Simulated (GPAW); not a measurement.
Entries from a set of simulations; values are calculated unless marked as measured.

### Ballistic transport through a Ru chain with one Na atom in line, from relaxation to T(E)

The cell holds 17 atoms: 16 Ru and 1 Na. Cell: a = 9.000 Å, b = 9.000 Å, c = 39.071 Å, α = 90.0°, β = 90.0°, γ = 90.0°. Regions: left lead, 8 atoms (8 Ru); channel, 1 atom (1 Na); right lead, 8 atoms (8 Ru). Vacuum lies along a and b. The structure is stacked along c, and the current runs across the ab planes.

```
method                                             : GPAW LCAO, PAW setups; Landauer transmission from Green's functions with principal layers (ASE), zero bias (and 2 further levels or steps)
program                                            : GPAW 26.7.0
settings of one run                                : DZP basis, PBE, grid spacing 0.2 Å, smearing width 0.1 eV, energies (-2, 2, 0.025) eV, broadening 0.0001 eV, 1×1×2 SCF mesh, 10 k-points along the leads, period 11.25 Å, temperature 300 K, bias (0.1, 0.2, 0.5, 1, 1.5, 2) V
cost                                               : 7 runs, 34 min in all on 1 thread of Arm Neoverse V2, shared host (the runs of this entry)
notes                                              : The leads kept an estimated spacing and the cell its length, so the junction may be under some tension or compression. The geometry comes from the orbital basis, which tends to overbind, and kept the symmetry of the start, so a structure of lower symmetry may lie lower. The run had no spin polarisation, so a magnetic state, which chains and small molecules with open shells often have, wasn’t tested. The currents use the zero-bias T(E) throughout, which holds only while the bias is small against the distance to the nearest feature.
conductance                                        : 0.667 G₀
transmission at the Fermi level, mean of the spins : 0.668
```

In the dzp basis the junction conducts 0.667 G₀ at 300 K, with T = 0.668 a spin at the Fermi level; the sz basis reaches that conductance within 10 %. Relaxation moved atoms by up to 0.12 Å and took the conductance from 0.716 to 0.667 G₀, as a ratio a larger change than the step from dzp to the minimal basis.

[Logs are printed without paths, hosts, clocks, repeated set-up lines and the standing remarks that a program may print on its own settings, such as how far it seeks lower states.]

[Hosts, paths, dates, database ids (printed as entryN), source tags and the programs' standing remarks are cut or masked in the printed files.]
